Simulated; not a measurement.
# Calculated records

Some values are withheld and marked by numbers in brackets.

```json
{"subject": "Pt wire along [100], 21 atoms a period: bands along the axis", "lattice_ang": [[14.74, 0.0, 0.0], [0.0, 14.74, 0.0], [0.0, 0.0, 3.8914]], "atoms": [["Pt", 0.2342, 0.5, 0.0], ["Pt", 0.349, 0.349, 0.0], ["Pt", 0.349, 0.651, 0.0], ["Pt", 0.5, 0.2342, 0.0], ["Pt", 0.5, 0.5, 0.0], ["Pt", 0.5, 0.7658, 0.0], ["Pt", 0.651, 0.349, 0.0], ["Pt", 0.651, 0.651, 0.0], ["Pt", 0.7658, 0.5, 0.0], ["Pt", 0.2341, 0.3786, 0.5], ["Pt", 0.2341, 0.6214, 0.5], ["Pt", 0.3786, 0.2341, 0.5], ["Pt", 0.3713, 0.5, 0.5], ["Pt", 0.3786, 0.7659, 0.5], ["Pt", 0.5, 0.3713, 0.5], ["Pt", 0.5, 0.6287, 0.5], ["Pt", 0.6214, 0.2341, 0.5], ["Pt", 0.6287, 0.5, 0.5], ["Pt", 0.6214, 0.7659, 0.5], ["Pt", 0.7659, 0.3786, 0.5], ["Pt", 0.7659, 0.6214, 0.5]], "method": "DFT PBE, plane waves, PAW; relaxation of a wire's period; PAW set soft_1 (and 1 further level or step)", "program": "unnamed code", "settings_of_one_run": "cutoff 420 eV, 1×1×21 k-mesh, Fermi-Dirac occupations, smearing width 0.05 eV, PAW set soft 1", "cost": "2 runs, 6.4 min in all on 8 threads of Arm Neoverse V2, shared host (the runs of this entry)", "notes": "Values taken over the cell’s volume include its vacuum. Spin-orbit coupling is left out. Spin-orbit coupling is left out, which matters for the bands of heavy atoms.", "results": {"cell_length_pbe": "3.891 Å", "ballistic_conductance_by_band_crossings_a_lower_bound_pbe": "[1]"}}
```

Q: Give the missing entries.

[1] ballistic conductance by band crossings, a lower bound, PBE (Pt wire along [100], 21 atoms a period): 13 G₀. Under PBE the cell's length is 3.89 Å, and the bands cross the Fermi level 13 times between Γ and Z, which gives a perfect wire at least 13 G₀ (opposite crossings within one step of the path cancel in such a count).

[Logs are printed without paths, hosts, clocks, repeated set-up lines and the standing remarks that a program may print on its own settings, such as how far it seeks lower states.]

[Hosts, paths, dates, database ids (printed as entryN), source tags and the programs' standing remarks are cut or masked in the printed files.]
